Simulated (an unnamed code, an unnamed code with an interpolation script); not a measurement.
**Settings in Wannier-interpolated G0W0: SnSe (Pnma)**

How do the Wannier model and the GW settings move the interpolated bands of SnSe (Pnma)?

Program: the unnamed code. Level of theory: maximally localised Wannier functions, LDA, plane waves, PAW; PAW set soft_1. Results are calculated unless marked as measured.

The database entry behind the starting cell differs from later determinations by our own check (an axis about 0.9 % long against later determinations), so it need not match the best structure at ambient conditions.

## Step 1: The structure

Symmetry: Pnma, No. 62, orthorhombic system. The conventional cell has a = 11.420 Å, b = 4.190 Å, c = 4.460 Å, α = 90.00°, β = 90.00°, γ = 90.00°. Nearest to Sn lie 5 Se at 2.69 to 3.32 Å. Se has 5 Sn at 2.69 to 3.32 Å nearest. Farther neighbours and most contacts between anions are not listed.

The cell and positions come from the Crystallography Open Database and are kept as given unless a step says otherwise.

## Step 2: Wannier model on 4×8×8

Localised functions give a small Hamiltonian that interpolates between mesh points at no cost.

input.yaml reads:

```yaml
crystal:
  lattice:
    - [11.42, 0.0, 0.0]
    - [0.0, 4.19, 0.0]
    - [0.0, 0.0, 4.46]
  atoms:
    - { symbol: Sn, position: [0.123, 0.25, 0.091] }
    - { symbol: Sn, position: [0.377, 0.75, 0.591] }
    - { symbol: Sn, position: [0.623, 0.25, 0.409] }
    - { symbol: Sn, position: [0.877, 0.75, 0.909] }
    - { symbol: Se, position: [0.357, 0.25, 0.016] }
    - { symbol: Se, position: [0.143, 0.75, 0.516] }
    - { symbol: Se, position: [0.857, 0.25, 0.484] }
    - { symbol: Se, position: [0.643, 0.75, 0.984] }
kpoints:
  mp_grid: { grid: [2, 4, 4] }
hamiltonian:
  xc: lda
  pseudopotentials: { kind: paw, paw: { folder: soft_1 }, xc_functional: pbe }
scf:
  occupations: { method: fixed }
  n_extra_bands: 113
output:
  wannier:
    kmesh: [4, 8, 8]
    projections:
      - { species: Se, l: p, shell: 4 }
      - { species: Sn, l: s, shell: 5 }
      - { species: Sn, l: p, shell: 5 }
    minimise: true
    write_hr: true
    seedname: w
    conv_tol: 1.0e-06
    max_iter: 20000
    stability_check: false
    disentanglement:
      window: [0.21, 15.83]
      frozen_window: [0.21, 11.34]
      conv_tol: 1.0e-08
```

Started as:

```bash
$ dft run input.yaml --threads 3 --pin off --max-ram 92160MiB --backend cuda --events-out ev --progress --plain --runs-dir out --devices 1 --max-vram 13GiB
```

Numbers of over 12 decimals in the logs are rounded to 6 here.

Log:

```text
scf.n_extra_bands = 113 over 60 filled bands (N_el = 120.0): the run solves 173 bands
GPUs: using 1 of 1 available (devices: 1).
Engine: dft, x86_64-unknown-linux-gnu
Pseudopotentials: kind: paw
Pseudopotential: Sn, paw, valence charge 14, recommended cutoff 420 eV (normal), soft_1/Sn.paw
Pseudopotential: Se, paw, valence charge 16, recommended cutoff 420 eV (normal), soft_1/Se.paw
Functional definition: SPW92
  exchange = slater_x
  correlation = pw_c
device memory: the entry about to start is reckoned to put 5.2 GiB on a device that reports 55.0 GiB free (of which the cap on the GPU budget leaves the run 13.0 GiB)
GPU FFT provider: cuFFT
GPU libraries: cuBLAS 13.8.2, cuFFT 12.4.0, cuSOLVER 12.3.4
Crystal: 8 atoms, lattice volume = 213.410 Å³
Basis set: ecut = 420 eV, 4163 PW (Γ)
Bands: 173, of which v1, the nominal top of the filled ones, is band 60 counted from 1 (59 counted from 0)
Symmetry: 8 space group operations
Space group: Pnma (ITA 62), of the structure as read, at distance tolerance 6.0e-5 Å
k-points: 18 of 32
Non-local potential: Sn, projectors of the file, l = 0: 2, l = 1: 2, l = 2: 2, l = 3: 1
Non-local potential: Se, projectors of the file, l = 0: 2, l = 1: 2, l = 2: 3, l = 3: 1
PAW form: soft (Blöchl's): semilocal exchange-correlation on the pseudo side does not see the compensation charge
PAW frozen core: Sn, regenerated for the run's functional, and the local potential with it (the file was generated under x = pbe(κ = 0.804, μ = 0.219515), c = pbe(β = 0.066725))
PAW frozen core: Se, regenerated for the run's functional, and the local potential with it (the file was generated under x = pbe(κ = 0.804, μ = 0.219515), c = pbe(β = 0.066725))
PAW one-centre angular grid: Sn, 590 points (default); XC on 64 Gauss nodes
PAW one-centre angular grid: Se, 590 points (default); XC on 64 Gauss nodes
Initial density: superposition of atomic densities (chi_scale 0.1, normalization cell, long waves kept (reshape's long-wave potential 0.01 eV rms))
Initial wavefunctions: pseudopotential atomic-orbital guess
GPU buffer pool allocated for 72000 grid points (all kernels)
GPU transforms: local potential and band sums: pruned to the plane-wave sphere, on 80×30×30
Functional: x = slater, c = lda
SCF iter   1: F=—  HF=-45055.608502 eV  |F-HF|=—  |Δ(HF+E_count)|=         —  Δρ=2.77e-2  dr2=2.37e0  ethr=3.10e-3  ⟨swp⟩=4.8  Hψ=10614  notcnv=0  defer=1974
preconditioner: auto → Resta (q_TF=auto, 2.479 Å⁻¹)  ε∞=1.5  [insulator: Δε(μ)=0.884 eV  Ē_g=32.332 eV  n_scr=56 (ndim 8)  ℏωp=22.7 eV  f_vac=0.000  ε∞_Penn≈1.5]
SCF iter   2: F=—  HF=-45054.906738 eV  |F-HF|=—  |Δ(HF+E_count)|=   7.02e-1  Δρ=1.24e-2  dr2=2.80e-1  ethr=1.97e-3  ⟨swp⟩=2.0  Hψ=3656  notcnv=0  defer=1964
[...]
E_core_change = 10.569003  (= ΣΔE_core)
  E_smearing   = -0.000000  (= −TS)
  E_closure    = 0.000000  (closes the sum)
  Σ components = -45054.805002   (vs F -45054.805002, Δ=0.00e0)
--- Band table (eV; the first three rows and the last of 18) ---
  k-point 0: bands = [... 56 lower, 7.0248, 7.3227, 7.7629, 7.9735, 9.2660, 11.4314, 11.5447, 11.5824, ... 109 higher]
  k-point 1: bands = [... 56 lower, 7.2962, 7.4323, 7.8986, 8.1984, 9.5829, 9.8943, 10.5865, 10.5900, ... 109 higher]
  k-point 2: bands = [... 56 lower, 7.7167, 7.7167, 8.1754, 8.1754, 9.7235, 9.7235, 10.0730, 10.0730, ... 109 higher]
  k-point 17: bands = [... 56 lower, 7.0080, 7.0080, 7.0080, 7.0080, 11.1084, 11.1084, 11.1084, 11.1084, ... 109 higher]
Wannier search: line search 1 of at most 20000: gauge-dependent spread (as the search counts it) 16.9670579 Å², largest recent change 7.4e-1 Å² against conv_tol 1.0e-6 Å², 0 stops escaped
Wannier search: line search 100 of at most 20000: gauge-dependent spread (as the search counts it) 9.6252969 Å², largest recent change 9.7e-3 Å² against conv_tol 1.0e-6 Å², 0 stops escaped
Wannier search: line search 200 of at most 20000: gauge-dependent spread (as the search counts it) 9.4940923 Å², largest recent change 1.8e-4 Å² against conv_tol 1.0e-6 Å², 0 stops escaped
Wannier search: line search 300 of at most 20000: gauge-dependent spread (as the search counts it) 9.4856556 Å², largest recent change 3.9e-5 Å² against conv_tol 1.0e-6 Å², 0 stops escaped
Wannier search: line search 400 of at most 20000: gauge-dependent spread (as the search counts it) 9.4839551 Å², largest recent change 1.1e-5 Å² against conv_tol 1.0e-6 Å², 0 stops escaped
Wannier search: line search 500 of at most 20000: gauge-dependent spread (as the search counts it) 9.4833422 Å², largest recent change 4.3e-6 Å² against conv_tol 1.0e-6 Å², 0 stops escaped
Wannier search: line search 600 of at most 20000: gauge-dependent spread (as the search counts it) 9.4829571 Å², largest recent change 3.9e-6 Å² against conv_tol 1.0e-6 Å², 0 stops escaped
Wannier search: line search 700 of at most 20000: gauge-dependent spread (as the search counts it) 9.4826662 Å², largest recent change 3.0e-6 Å² against conv_tol 1.0e-6 Å², 0 stops escaped
[...]
Wannier search: line search 1200 of at most 20000: gauge-dependent spread (as the search counts it) 7.9392193 Å², largest recent change 9.0e-3 Å² against conv_tol 1.0e-6 Å², 0 stops escaped
Wannier search: line search 1300 of at most 20000: gauge-dependent spread (as the search counts it) 7.6978094 Å², largest recent change 5.9e-4 Å² against conv_tol 1.0e-6 Å², 0 stops escaped
Wannier search: line search 1400 of at most 20000: gauge-dependent spread (as the search counts it) 7.6801212 Å², largest recent change 4.6e-5 Å² against conv_tol 1.0e-6 Å², 0 stops escaped
Wannier search: line search 1500 of at most 20000: gauge-dependent spread (as the search counts it) 7.6782739 Å², largest recent change 6.5e-6 Å² against conv_tol 1.0e-6 Å², 0 stops escaped
WARN: <dir> 1788 periodic images of 1772 elements of H(R) lie 4.88e-4 to 1.95e-3 Å beyond their element's nearest image, near the 9.77e-4 Å window within which an element is shared among its images; whether they share it moves the interpolated H(k) by 4.2e-3 eV (Frobenius norm, root mean square over the Brillouin zone); at the model's own mesh points H(k) does not change
[key lines of the parts left out:]
SCF converged after 8 iterations
Free energy (F): -45054.805002 eV
Fermi energy:    8.198405 eV
```

Wall time 46 s (1 × NVIDIA H100 80GB HBM3 (shared by 6 runs) with 3 threads of AMD EPYC 7R13 (Zen 3), shared host); peak memory 1.8 GiB; 68 s of CPU time.

The column dr2 measures how far the density is from self-consistency, as an energy; F and HF (Harris–Foulkes) agree once it is small.

This step gave:

```
gauge-invariant spread     : 66.71 Å²
diagonal spread            : 0.1324 Å²
off-diagonal spread        : 7.546 Å²
total spread               : 74.39 Å²
least projectability       : 0.3539
localisation steps         : 1593
disentanglement steps      : 112
r.m.s. interpolation error : 0.001312 eV
r.m.s. error near the gap  : 0.001896 eV
```

Near the gap the model misses directly solved bands by 1.9 meV r.m.s. and by 17 meV at most in the window tested. This tests the starting bands, not the corrections carried with them.

## Step 3: Wannier model on 2×4×4

Changes to input.yaml since step 2:

```diff
@@ -24,3 +24,3 @@
   wannier:
-    kmesh: [4, 8, 8]
+    kmesh: [2, 4, 4]
     projections:
```

Log:

```text
[...]
GPUs: using 1 of 1 available (devices: 1).
[...]
GPU FFT provider: cuFFT
GPU libraries: cuBLAS 13.8.2, cuFFT 12.4.0, cuSOLVER 12.3.4
Crystal: 8 atoms, lattice volume = 213.410 Å³
Basis set: ecut = 420 eV, 4163 PW (Γ)
Bands: 173, of which v1, the nominal top of the filled ones, is band 60 counted from 1 (59 counted from 0)
Symmetry: 8 space group operations
[...]
k-points: 18 of 32
[...]
GPU buffer pool allocated for 72000 grid points (all kernels)
[...]
SCF iter   1: F=—  HF=-45055.608502 eV  |F-HF|=—  |Δ(HF+E_count)|=         —  Δρ=2.77e-2  dr2=2.37e0  ethr=3.10e-3  ⟨swp⟩=4.8  Hψ=10614  notcnv=0  defer=1974
[...]
SCF iter   8: F=-45054.805002 eV  HF=-45054.805002 eV  |F-HF|=5.81e-9  |Δ(HF+E_count)|=   7.64e-8  Δρ=2.43e-6  dr2=1.13e-8  ethr=8.33e-11  ⟨swp⟩=17.4  Hψ=29160  notcnv=0
SCF 1 converged in 8 iterations: F = -45054.805002 eV  dr2 = 1.13e-8
[...]
NSCF: frozen V_eff on 18 k-points
[...]
SCF converged after 8 iterations
Free energy (F): -45054.805002 eV
[...]
Internal energy: -45054.805002 eV  (E = F + TS)
E sigma→0 (E₀):  -45054.805002 eV
Fermi energy:    8.198405 eV
[...]
--- Band table (eV; the first three rows and the last of 18) ---
  k-point 0: bands = [... 56 lower, 7.0248, 7.3227, 7.7629, 7.9735, 9.2660, 11.4314, 11.5447, 11.5824, ... 109 higher]
  k-point 1: bands = [... 56 lower, 7.2962, 7.4323, 7.8986, 8.1984, 9.5829, 9.8943, 10.5865, 10.5900, ... 109 higher]
  k-point 2: bands = [... 56 lower, 7.7167, 7.7167, 8.1754, 8.1754, 9.7235, 9.7235, 10.0730, 10.0730, ... 109 higher]
  k-point 17: bands = [... 56 lower, 7.0080, 7.0080, 7.0080, 7.0080, 11.1084, 11.1084, 11.1084, 11.1084, ... 109 higher]
[...]
```

It took 21 s on 1 × NVIDIA H100 80GB HBM3 (shared by 6 runs) with 3 threads; peak memory 1.1 GiB; 44 s of CPU time.

Numbers from this step:

- gauge-invariant spread: 58.29 Å²
- diagonal spread: 0.1483 Å²
- off-diagonal spread: 8.319 Å²
- total spread: 66.75 Å²
- least projectability: 0.3641
- localisation steps: 460
- disentanglement steps: 41
- r.m.s. interpolation error: 0.01381 eV
- r.m.s. error near the gap: 0.01938 eV

Near the gap the model misses directly solved bands by 19.4 meV r.m.s. and by 169 meV at most in the window tested. This tests the starting bands, not the corrections carried with them.

Frozen up to 2.81 eV; above it the model need not follow the bands. Electronic bands along the path, in eV, zero at the valence-band top; v1 is the highest filled band, c1 the lowest empty one:

```
    point     v4     v3     v2     v1    c1    c2    c3    c4
        Γ  -1.50  -1.20  -0.76  -0.55  0.74  3.00  3.32  3.32
  halfway  -1.79  -1.58  -0.71  -0.57  1.56  2.80  2.92  3.27
        X  -1.79  -1.79  -0.62  -0.62  2.62  2.62  2.79  2.79
  halfway  -1.57  -1.57  -0.51  -0.51  1.53  1.53  2.35  2.35
        S  -1.03  -1.03  -1.03  -1.03  1.34  1.34  1.34  1.34
  halfway  -1.10  -1.10  -0.86  -0.86  1.02  1.02  1.42  1.42
        Y  -1.04  -1.04  -0.76  -0.76  0.86  0.86  1.31  1.31
  halfway  -1.41  -0.86  -0.77  -0.35  0.96  1.15  2.19  2.41
        Γ  -1.50  -1.20  -0.76  -0.55  0.74  3.00  3.32  3.32
  halfway  -1.23  -1.10  -0.63  -0.33  1.06  1.37  2.06  2.06
        Z  -0.81  -0.81  -0.35  -0.35  1.20  1.20  1.55  1.55
  halfway  -0.66  -0.66  -0.31  -0.31  1.13  1.13  1.58  1.58
        U  -0.55  -0.55  -0.34  -0.34  1.21  1.21  1.53  1.53
  halfway  -1.75  -1.75  -1.14  -1.14  2.42  2.42  2.99  2.99
        R  -1.52  -1.52  -1.52  -1.52  2.58  2.58  2.58  2.58
  halfway  -1.96  -1.96  -1.44  -1.44  2.68  2.68  2.89  2.89
        T  -2.24  -2.24  -1.50  -1.50  2.81  2.81  3.09  3.09
  halfway  -1.50  -1.50  -0.94  -0.94  1.54  1.54  2.92  2.92
        Z  -0.81  -0.81  -0.35  -0.35  1.20  1.20  1.55  1.55
jump to X  -1.79  -1.79  -0.62  -0.62  2.62  2.62  2.79  2.79
  halfway  -1.28  -1.28  -0.64  -0.64  1.89  1.89  2.40  2.40
        U  -0.55  -0.55  -0.34  -0.34  1.21  1.21  1.53  1.53
jump to Y  -1.04  -1.04  -0.76  -0.76  0.86  0.86  1.31  1.31
  halfway  -1.97  -1.97  -0.96  -0.96  1.37  1.37  2.79  2.79
        T  -2.24  -2.24  -1.50  -1.50  2.81  2.81  3.09  3.09
jump to S  -1.03  -1.03  -1.03  -1.03  1.34  1.34  1.34  1.34
```

The same for Kohn-Sham, solved directly:

```
point     v4     v3     v2     v1    c1    c2    c3    c4
    Γ  -1.50  -1.20  -0.76  -0.55  0.74  2.90  3.02  3.06
    X  -1.79  -1.79  -0.62  -0.62  2.62  2.62  2.79  2.79
    S  -1.03  -1.03  -1.03  -1.03  1.34  1.34  1.34  1.34
    Y  -1.04  -1.04  -0.76  -0.76  0.86  0.86  1.31  1.31
    Γ  -1.50  -1.20  -0.76  -0.55  0.74  2.90  3.02  3.06
    Z  -0.81  -0.81  -0.35  -0.35  1.20  1.20  1.55  1.55
    U  -0.55  -0.55  -0.34  -0.34  1.21  1.21  1.53  1.53
    R  -1.52  -1.52  -1.52  -1.52  2.58  2.58  2.58  2.58
    T  -2.24  -2.24  -1.50  -1.50  2.81  2.81  3.08  3.08
    Z  -0.81  -0.81  -0.35  -0.35  1.20  1.20  1.55  1.55
    X  -1.79  -1.79  -0.62  -0.62  2.62  2.62  2.79  2.79
    U  -0.55  -0.55  -0.34  -0.34  1.21  1.21  1.53  1.53
    Y  -1.04  -1.04  -0.76  -0.76  0.86  0.86  1.31  1.31
    T  -2.24  -2.24  -1.50  -1.50  2.81  2.81  3.08  3.08
```

## Step 4: A faulty Wannier input

Changes to input.yaml since step 3:

```diff
@@ -25,6 +25,3 @@
     kmesh: [2, 4, 4]
-    projections:
-      - { species: Se, l: p, shell: 4 }
-      - { species: Sn, l: s, shell: 5 }
-      - { species: Sn, l: p, shell: 5 }
+    projections: [{ species: Sn, l: p, shell: 5 }]
     minimise: true
```

Log:

```text
scf.n_extra_bands = 113 over 60 filled bands (N_el = 120.0): the run solves 173 bands
GPUs: using 1 of 1 available (devices: 1).
Engine: dft, x86_64-unknown-linux-gnu
Pseudopotentials: kind: paw
Pseudopotential: Sn, paw, valence charge 14, recommended cutoff 420 eV (normal), soft_1/Sn.paw
Pseudopotential: Se, paw, valence charge 16, recommended cutoff 420 eV (normal), soft_1/Se.paw
Functional definition: SPW92
  exchange = slater_x
  correlation = pw_c
device memory: the entry about to start is reckoned to put 5.2 GiB on a device that reports 46.0 GiB free (of which the cap on the GPU budget leaves the run 13.0 GiB)
GPU FFT provider: cuFFT
GPU libraries: cuBLAS 13.8.2, cuFFT 12.4.0, cuSOLVER 12.3.4
Crystal: 8 atoms, lattice volume = 213.410 Å³
Basis set: ecut = 420 eV, 4163 PW (Γ)
Bands: 173, of which v1, the nominal top of the filled ones, is band 60 counted from 1 (59 counted from 0)
Symmetry: 8 space group operations
Space group: Pnma (ITA 62), of the structure as read, at distance tolerance 6.0e-5 Å
k-points: 18 of 32
Non-local potential: Sn, projectors of the file, l = 0: 2, l = 1: 2, l = 2: 2, l = 3: 1
Non-local potential: Se, projectors of the file, l = 0: 2, l = 1: 2, l = 2: 3, l = 3: 1
PAW form: soft (Blöchl's): semilocal exchange-correlation on the pseudo side does not see the compensation charge
PAW frozen core: Sn, regenerated for the run's functional, and the local potential with it (the file was generated under x = pbe(κ = 0.804, μ = 0.219515), c = pbe(β = 0.066725))
[...]
NSCF: frozen V_eff on 20 k-points
the Wannier pass solved 20 of the 32 points of its mesh, and has the states at the others by symmetry: states obtained by the crystal's operations at points that were solved too leave a residual of 5.51e-13 eV (read by the count's bands and the next), within 1.67e-5 eV
SCF converged after 8 iterations
Free energy (F): -45054.805002 eV
Harris-Foulkes:  -45054.805002 eV  (|F-HF|=5.81e-9)
Internal energy: -45054.805002 eV  (E = F + TS)
E sigma→0 (E₀):  -45054.805002 eV
Fermi energy:    8.198405 eV
--- Per-component energies (eV) ---
  E_band       = -1940.688507
  E_kinetic    = 1114.532889
  E_local      = -14876.141484  (includes V_loc(G=0)·N_el)
  E_nonlocal   = -802.267630
  E_hartree    = 7691.150245
  E_xc         = -839.313502
  E_vxc        = -686.515742  (∫ρ·V_xc dr)
  E_paw        = -25080.173355  (= ΣΔE_a)
  E_vpaw       = -2072.593911  (= ΣTr[D̂ρ^β])
  E_aug_tail   = -0.000360  (compensation charges beyond the density's cutoff)
  E_ewald      = -12273.160808
  E_core_change = 10.569003  (= ΣΔE_core)
  E_smearing   = -0.000000  (= −TS)
  E_closure    = 0.000000  (closes the sum)
  Σ components = -45054.805002   (vs F -45054.805002, Δ=0.00e0)
--- Band table (eV; the first three rows and the last of 18) ---
  k-point 0: bands = [... 56 lower, 7.0248, 7.3227, 7.7629, 7.9735, 9.2660, 11.4314, 11.5447, 11.5824, ... 109 higher]
  k-point 1: bands = [... 56 lower, 7.2962, 7.4323, 7.8986, 8.1984, 9.5829, 9.8943, 10.5865, 10.5900, ... 109 higher]
  k-point 2: bands = [... 56 lower, 7.7167, 7.7167, 8.1754, 8.1754, 9.7235, 9.7235, 10.0730, 10.0730, ... 109 higher]
  k-point 17: bands = [... 56 lower, 7.0080, 7.0080, 7.0080, 7.0080, 11.1084, 11.1084, 11.1084, 11.1084, ... 109 higher]
WARN: one of the run's output files is refused, and neither it nor the files that depend on it are written in full: <dir> frozen window holds 17 > num_wann = 12 bands at ik = 0 (ik counts from 0, the k-points of the .win, .mmn and .eig files from 1)
```

Run time: 14 s. Hardware: 1 × NVIDIA H100 80GB HBM3 (shared by 6 runs) with 3 threads; peak memory 1.1 GiB.

The run ended with an error after its SCF cycle had converged; no result of it is taken.

The fault put into this input: trial orbitals that do not span the target bands.

(Continued in part 2 of 2.)

[Paths, hosts, dates, memory and timing lines, banners, echoed tables and standing remarks are left out of the program output.]

[Logs are printed without paths, hosts, clocks, repeated set-up lines and the standing remarks that a program may print on its own settings, such as how far it seeks lower states.]

[Runs of the session that timed out or met a known fault of the program may be left out.]

[Hosts, paths, dates, database ids (printed as entryN), source tags and the programs' standing remarks are cut or masked in the printed files.]
